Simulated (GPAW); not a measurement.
# Calculated records

**2H-CrTe2 monolayer: simulated STM images**

The cell holds 3 atoms: 2 Te and 1 Cr. Its edges and angles: a = 3.471 Å, b = 3.471 Å, c = 19.410 Å, α = 90.0°, β = 90.0°, γ = 120.0°. Vacuum lies along c.

| Item | Value |
| --- | --- |
| method | GPAW, PAW setups; slab in vacuum (and 1 further level or step) |
| program | GPAW 26.7.0 |
| settings of one run | mode pw, cutoff 400 eV, PBE, k mesh (9, 9), fermi-dirac smearing, smearing width 0.05 eV, nbands 160, dipole on, probe 5.8 Å, height 4 Å, vac 8 Å, STM (-1, 1) V |
| cost | 2 runs, 2.7 min in all on 1 thread of Intel Xeon 6975P-C (Granite Rapids), shared host (the runs of this entry) |
| notes | This run has no spin polarisation, although Cr can carry a moment. The images are of Tersoff-Hamann type: an s-wave tip, no tip-sample forces, heights closer than in a microscope. The runs had no spin polarisation, so a magnetic state, which thin layers of d-metal atoms can have, wasn’t tested. The layer’s cell and atoms come from the relaxation; spin-orbit coupling and temperature are left out. |
| work function, upper and lower face (Fermi level placed in the gap by the smearing) | 4.570 and 4.580 eV |
| ionisation energy from the upper face (highest filled level on the mesh) | 4.83 eV |
| electron affinity from the upper face (lowest empty Kohn-Sham level on the mesh) | 4.31 eV |
| dipole along the normal | 5.1e-5 e Å, near the numerical noise |
| corrugation at -1 V | 0.149 Å |
| corrugation at 1 V | 0.0474 Å |

The corrugation at constant current is largest at -1 V, where the tip height varies by 0.15 Å over the cell. Negative sample bias images filled states, positive bias empty ones. The levels nearest the Fermi level on the mesh lie 0.525 eV apart, so the slab is gapped there: the smearing puts the Fermi level inside the gap, and from either face the ionisation energy is the work function plus 0.26 eV. Both are Kohn-Sham levels on the mesh, and semilocal gaps are too small, so the affinity tends to come out too large and the ionisation energy too small.

[Hosts, paths, dates, database ids (printed as entryN), source tags and the programs' standing remarks are cut or masked in the printed files.]
